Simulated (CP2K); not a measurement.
Consider fluoroethylene carbonate at its PBE geometry (Å).

```xyz
10

F    -1.1361    1.1750   -1.0606
C    -0.5812    0.7630    0.1607
C    -0.6248   -0.7568    0.2435
O     0.6367   -1.1413   -0.3488
C     1.4728   -0.0605   -0.3449
O     2.6130   -0.0669   -0.7068
O     0.8002    1.0635    0.1588
H    -1.0753    1.3224    0.9624
H    -1.4420   -1.1836   -0.3462
H    -0.6633   -1.1148    1.2820
```

Method: CP2K XAS_TDP, all-electron GAPW, PBEh(45%), aug-cc-pVDZ, TDA, GW2X-corrected core level, no relativity.

Predict the bright core excitations at the F K edge.

Leading lines: F1 689.34 eV. The leading line of an atom is its first one with 35 % of the strongest within 2.5 eV of its lowest line over the strength cut. Core ionisation energies at this level: F1 692.71 eV.

The first six lines of each atom with a strength over 0.0015:

| atom | energy (eV) | states | strength, one atom | above the computed threshold |
| --- | --- | --- | --- | --- |
| F1 (bonded to C) | 689.34 | 1 | 0.0359 |  |
|  | 690.70 | 1 | 0.0020 |  |
|  | 691.08 | 1 | 0.0047 |  |
|  | 691.67 | 1 | 0.0020 |  |
|  | 691.80 | 1 | 0.0018 |  |
|  | 692.95 | 1 | 0.0034 | yes |

Lines are vertical, at one geometry, with no vibrational structure. GW2X ionisation energies and lines can be off by 1 to 2 eV either way, and a good line position may hide errors that cancel. These values hold no scalar relativity, about 0.7 eV for F 1s. Rydberg lines, and the discretised continuum above threshold, depend on the basis and the box.

The run (CP2K, core-level spectrum, PBEh(45%), all-electron, C3H3FO3, 10 atoms, basis aug-cc-pVDZ) took 21 s on 2 threads of Arm Neoverse V2, shared host.

[Banner, clock and machine lines of the logs are left out without a mark of their own.]

[Logs are printed without paths, hosts, clocks, repeated set-up lines and the standing remarks that a program may print on its own settings, such as how far it seeks lower states.]

[Hosts, paths, dates, database ids (printed as entryN), source tags and the programs' standing remarks are cut or masked in the printed files.]
